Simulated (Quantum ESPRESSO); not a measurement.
**Collinear magnetic orders of EuO with Quantum ESPRESSO**

A self-consistent run ends on one state, which hangs on the start. Several orders of EuO are started in Quantum ESPRESSO and their energies compared.

Method: PBE with U = 6 eV on Eu f (atomic projectors); plane waves with SSSP 1.3 efficiency PBE potentials, no spin-orbit coupling, in Quantum ESPRESSO 7.5.

**1. The structure**

The structure is cubic, space group Fm-3m (No. 225). Conventional cell: a = 5.144 Å, b = 5.144 Å, c = 5.144 Å, α = 90.00°, β = 90.00°, γ = 90.00°. Eu has 6 O at 2.57 Å nearest. Nearest to O lie 6 Eu at 2.57 Å. Farther neighbours and most contacts between anions are not listed.

The cell comes from the Crystallography Open Database.

**2. Run 1, typed as ferro +**

The signs are those of the starting moments on the seeded atoms, the atoms that are given a moment.

The input, pw.in:

```
&CONTROL
  calculation = 'scf'
  prefix = 'pwscf'
  outdir = './tmp'
  pseudo_dir = './pseudo'
  disk_io = 'nowf'
/
&SYSTEM
  ibrav = 0
  celldm(1) = 8
  nat = 2
  ntyp = 2
  ecutwfc = 55
  ecutrho = 440
  nbnd = 22
  occupations = 'smearing'
  smearing = 'fd'
  degauss = 0.00367493
  nspin = 2
  starting_magnetization(1) = 0.4118
  starting_magnetization(2) = 0
/
&ELECTRONS
  conv_thr = 4d-09
  electron_maxstep = 150
  mixing_beta = 0.3
/
ATOMIC_SPECIES
Eu    151.9640 Eu.paw.z_17.atompaw.wentzcovitch.v1.2.upf
O      15.9990 O.pbe-n-kjpaw_psl.0.1.UPF
CELL_PARAMETERS alat
   0.0000000000000    0.6075351382789    0.6075351382789
   0.6075351382789    0.0000000000000    0.6075351382789
   0.6075351382789    0.6075351382789    0.0000000000000
ATOMIC_POSITIONS crystal
Eu      0.0000000000    0.0000000000    0.0000000000
O       0.5000000000    0.5000000000    0.5000000000
K_POINTS automatic
8 8 8 0 0 0
HUBBARD {atomic}
U Eu-4f 6.0000
```

The run is started by

```sh
OMP_NUM_THREADS=1 mpirun -n 2 pw.x -nk 2 -in pw.in > pw.out
```

The log of the run:

```text
Program PWSCF v.7.5 starts

     file Eu.paw.z_17.atompaw.wentzcovitch.v1.2.upf: wavefunction(s)  6S 0P 5D 0D 4F 0F renormalized
     file O.pbe-n-kjpaw_psl.0.1.UPF: wavefunction(s)  2P renormalized
     Message from routine setup:
     using ibrav=0 with symmetry is DISCOURAGED, use correct ibrav instead

     K-points division:     npool     =       2
     Subspace diagonalization in iterative solution of the eigenvalue problem:

     G-vector sticks info
     --------------------
     sticks:   dense  smooth     PW     G-vecs:    dense   smooth      PW
     Sum        1417     721    211                35749    12627    2109

     Using Slab Decomposition

     bravais-lattice index     =            0
     lattice parameter (alat)  =       8.0000  a.u.
     unit-cell volume          =     229.6224 (a.u.)^3
     number of atoms/cell      =            2
     number of atomic types    =            2
     number of electrons       =        23.00
     number of Kohn-Sham states=           22
     kinetic-energy cutoff     =      55.0000  Ry
     charge density cutoff     =     440.0000  Ry
     scf convergence threshold =      4.0E-09
     mixing beta               =       0.3000
     number of iterations used =            8  plain     mixing
     Exchange-correlation= SLA  PW   PBX  PBC
                           (   1   4   3   4   0   0   0)
     Hubbard projectors: atomic
     Hubbard parameters of DFT+U (Dudarev formulation) in eV:
     U(Eu-4f) =  6.0000

     Internal variables: lda_plus_u =T, lda_plus_u_kind = 0

     Internal variables: orbital_resolved =F, hub_pot_fix =F, apply_U = F

     celldm(1)=   8.000000  celldm(2)=   0.000000  celldm(3)=   0.000000
     celldm(4)=   0.000000  celldm(5)=   0.000000  celldm(6)=   0.000000

     crystal axes: (cart. coord. in units of alat)
               a(1) = (   0.000000   0.607535   0.607535 )
               a(2) = (   0.607535   0.000000   0.607535 )
               a(3) = (   0.607535   0.607535   0.000000 )

     reciprocal axes: (cart. coord. in units 2 pi/alat)
               b(1) = ( -0.822998  0.822998  0.822998 )
               b(2) = (  0.822998 -0.822998  0.822998 )
               b(3) = (  0.822998  0.822998 -0.822998 )

     PseudoPot. # 1 for Eu read from file:
     Eu.paw.z_17.atompaw.wentzcovitch.v1.2.upf
     Pseudo is Projector augmented-wave + core cor, Zval = 17.0
     Generated using ATOMPAW code
     Shape of augmentation charge: BESSEL
     Using radial grid of 1109 points,  8 beta functions with:
                l(1) =   0
                l(2) =   0
                l(3) =   1
                l(4) =   1
                l(5) =   2
                l(6) =   2
                l(7) =   3
                l(8) =   3
     Q(r) pseudized with 0 coefficients

     PseudoPot. # 2 for O  read from file:
     O.pbe-n-kjpaw_psl.0.1.UPF
     Pseudo is Projector augmented-wave + core cor, Zval =  6.0
     Generated using "atomic" code by A. Dal Corso  v.5.0.99 svn rev. 10869
     Shape of augmentation charge: BESSEL
     Using radial grid of 1095 points,  4 beta functions with:
                l(1) =   0
                l(2) =   0
                l(3) =   1
                l(4) =   1
     Q(r) pseudized with 0 coefficients

     atomic species   valence    mass     pseudopotential
     Eu               17.00   151.96400     Eu( 1.00)
     O                 6.00    15.99900     O ( 1.00)

     Starting magnetic structure
     atomic species   magnetization
     Eu              0.412
     O               0.000

     48 Sym. Ops., with inversion, found

   Cartesian axes

     site n.     atom                  positions (alat units)
         1        Eu     tau(   1) = (   0.0000000   0.0000000   0.0000000  )
         2        O      tau(   2) = (   0.6075351   0.6075351   0.6075351  )

     number of k points=    29  Fermi-Dirac smearing, width (Ry)=  0.0037
                       cart. coord. in units 2pi/alat
        k(    1) = (   0.0000000   0.0000000   0.0000000), wk =   0.0019531
        k(    2) = (   0.1028747   0.1028747  -0.1028747), wk =   0.0156250
        k(    3) = (   0.2057494   0.2057494  -0.2057494), wk =   0.0156250
        k(    4) = (   0.3086241   0.3086241  -0.3086241), wk =   0.0156250
        k(    5) = (  -0.4114988  -0.4114988   0.4114988), wk =   0.0078125
        [... 24 further k-points ...]

     Dense  grid:    35749 G-vectors     FFT dimensions: (  45,  45,  45)

     Smooth grid:    12627 G-vectors     FFT dimensions: (  36,  36,  36)

     Generating pointlists ...
     new r_m :   0.2506 (alat units)  2.0049 (a.u.) for type    1
     new r_m :   0.2506 (alat units)  2.0049 (a.u.) for type    2

     Initial potential from superposition of free atoms

     starting charge      22.9953, renormalised to      23.0000

     STARTING HUBBARD OCCUPATIONS:

     =================== HUBBARD OCCUPATIONS ===================
     ------------------------ ATOM    1 ------------------------
     Tr[ns(  1)] (up, down, total) =   6.00000  0.00000  6.00000
     Atomic magnetic moment for atom   1 =   6.00000
     [... lines left out ...]
     Number of occupied Hubbard levels =    6.0000

     Atomic wfc used for Hubbard projectors are NOT orthogonalized

     Starting wfcs are   36 randomized atomic wfcs
     Checking if some PAW data can be deallocated...

     Self-consistent Calculation

     iteration #  1     ecut=    55.00 Ry     beta= 0.30
     Davidson diagonalization with overlap
     ethr =  1.00E-02,  avg # of iterations =  6.2

     =================== HUBBARD OCCUPATIONS ===================
     ------------------------ ATOM    1 ------------------------
     Tr[ns(  1)] (up, down, total) =   6.99388  0.02070  7.01458
     Atomic magnetic moment for atom   1 =   6.97319
     [... lines left out ...]
     Number of occupied Hubbard levels =    7.0146

     total energy              =    -684.23119914 Ry
     estimated scf accuracy    <       0.79163573 Ry

     total magnetization       =     7.00 Bohr mag/cell
     absolute magnetization    =     7.22 Bohr mag/cell

     iteration #  2     ecut=    55.00 Ry     beta= 0.30
     Davidson diagonalization with overlap
     ethr =  3.44E-03,  avg # of iterations =  1.9

     total energy              =    -684.37149893 Ry
     estimated scf accuracy    <       0.12750555 Ry

     total magnetization       =     7.00 Bohr mag/cell
     absolute magnetization    =     7.30 Bohr mag/cell

     iteration #  3     ecut=    55.00 Ry     beta= 0.30
     Davidson diagonalization with overlap
     ethr =  5.54E-04,  avg # of iterations =  2.1

     total energy              =    -684.40949133 Ry
     estimated scf accuracy    <       0.03899579 Ry

     total magnetization       =     7.00 Bohr mag/cell
     absolute magnetization    =     7.26 Bohr mag/cell

     [... further iterations left out ...]

     iteration #  9     ecut=    55.00 Ry     beta= 0.30
     Davidson diagonalization with overlap
     ethr =  2.01E-08,  avg # of iterations =  2.7

     total energy              =    -684.42640325 Ry
     estimated scf accuracy    <       0.00000120 Ry

     total magnetization       =     7.00 Bohr mag/cell
     absolute magnetization    =     7.21 Bohr mag/cell

     iteration # 10     ecut=    55.00 Ry     beta= 0.30
     Davidson diagonalization with overlap
     ethr =  5.22E-09,  avg # of iterations =  2.0

     total energy              =    -684.42640352 Ry
     estimated scf accuracy    <       0.00000009 Ry

     total magnetization       =     7.00 Bohr mag/cell
     absolute magnetization    =     7.21 Bohr mag/cell

     iteration # 11     ecut=    55.00 Ry     beta= 0.30
     Davidson diagonalization with overlap
     ethr =  3.97E-10,  avg # of iterations =  2.2

     total energy              =    -684.42640353 Ry
     estimated scf accuracy    <       0.00000003 Ry

     total magnetization       =     7.00 Bohr mag/cell
     absolute magnetization    =     7.21 Bohr mag/cell

     iteration # 12     ecut=    55.00 Ry     beta= 0.30
     Davidson diagonalization with overlap
     ethr =  1.45E-10,  avg # of iterations =  2.1

     Magnetic moment per site  (integrated on atomic sphere of radius R)
     atom   1 (R=0.251)  charge= 13.8711  magn=  6.7271
     atom   2 (R=0.251)  charge=  6.4905  magn= -0.0896

     End of self-consistent calculation

     =================== HUBBARD OCCUPATIONS ===================
     ------------------------ ATOM    1 ------------------------
     Tr[ns(  1)] (up, down, total) =   6.90009  0.02230  6.92238
     Atomic magnetic moment for atom   1 =   6.87779
     [... lines left out ...]
     Number of occupied Hubbard levels =    6.9224

     [... lines left out ...]
     the Fermi energy is    13.2244 ev

!    total energy              =    -684.42640355 Ry
     total all-electron energy =      -793.273296 Ry
     estimated scf accuracy    <          4.1E-10 Ry
     smearing contrib. (-TS)   =      -0.00007065 Ry
     internal energy E=F+TS    =    -684.42633290 Ry

     The total energy is F=E-TS. E is the sum of the following terms:
     one-electron contribution =     -67.06573218 Ry
     hartree contribution      =      54.02969692 Ry
     xc contribution           =     -28.98286204 Ry
     ewald contribution        =    -176.16117722 Ry
     Hubbard energy            =       0.02658750 Ry
     one-center paw contrib.   =    -466.27284587 Ry

     total magnetization       =     7.00 Bohr mag/cell
     absolute magnetization    =     7.21 Bohr mag/cell

     convergence has been achieved in  12 iterations

=------------------------------------------------------------------------------=
   JOB DONE.
=------------------------------------------------------------------------------=
```

Wall time 29 s (2 MPI ranks of AMD EPYC 9R45, shared host); peak memory 0.31 GiB.

Spin moment in the atom's sphere by atom:

| atom | spin moment in the atom's sphere (μB) |
| --- | --- |
| Eu1 | 6.73 |
| O2 | -0.09 |

Read from the output:

| Property | Result |
| --- | --- |
| smearing term TS | 9.61e-4 eV |
| magnetization | 7 μB |
| absolute magnetization | 7.207 μB |
| final state | ferromagnetic |

Spin density in the ac plane of the conventional cell at fractional y = 0.000, with atoms of Eu and O within 0.2 Å of it.

Ten even steps from '0' (-0.1 e/Å³) to '9' (7.8 e/Å³), each cell a mean:
```
84000000000026
21000000000002
00000000000000
00000000000000
00000001000000
00000145200000
00000289510000
00000268400000
00000022100000
00000000000000
00000000000000
10000000000000
52000000000014
95100000000028
```
Columns run along a (5.1 Å), rows up along c (5.1 Å), edges of the conventional cell, whose origin can differ from the input's. Atoms in or near the plane, at fractional coordinates: Eu at (0.00, 0.00), Eu at (0.50, 0.50), O at (0.50, 0.00), O at (0.00, 0.50).

Valence density in the ac plane of the conventional cell at fractional y = 0.000, with atoms of Eu and O within 0.2 Å of it. It is the smooth field of the valence electrons, not physical close to the nuclei.

Values in e/Å³, 14 rows by 14 columns, each cell a mean:
```
 9  5  2  0  0  1  4  5  3  1  0  1  3  8
 4  2  1  0  0  1  1  2  1  0  0  0  1  3
 1  1  0  0  0  0  0  0  0  0  0  0  0  1
 0  0  0  0  0  0  0  0  0  0  0  0  0  0
 1  0  0  0  0  1  2  2  1  0  0  0  0  1
 3  2  0  0  1  2  5  6  4  1  0  0  1  3
 6  3  1  0  1  4  9 10  6  2  0  0  2  5
 5  3  1  0  1  3  8  9  5  2  0  0  1  4
 2  1  0  0  0  1  3  4  2  1  0  0  1  1
 0  0  0  0  0  0  1  1  1  0  0  0  0  0
 0  0  0  0  0  0  0  0  0  0  0  0  0  0
 2  1  0  0  0  0  1  1  0  0  0  0  1  2
 6  4  1  0  0  1  3  3  2  0  0  1  2  5
10  6  2  0  0  2  5  6  3  1  0  1  4  9
```
Columns run along a (5.1 Å), rows up along c (5.1 Å), edges of the conventional cell, whose origin can differ from the input's. Atoms in or near the plane, at fractional coordinates: Eu at (0.00, 0.00), Eu at (0.50, 0.50), O at (0.50, 0.00), O at (0.00, 0.50).

[end of part 1 of 3]

[Logs and program files are shortened in this print: banners, set-up blocks, solver, clock and traceback lines can be left out without a mark of their own.]

[Logs are printed without paths, hosts, clocks, repeated set-up lines and the standing remarks that a program may print on its own settings, such as how far it seeks lower states.]

[Hosts, paths, dates, database ids (printed as entryN), source tags and the programs' standing remarks are cut or masked in the printed files.]

[Where a cell is said to come from a database of computed structures, the database is the Materials Project.]
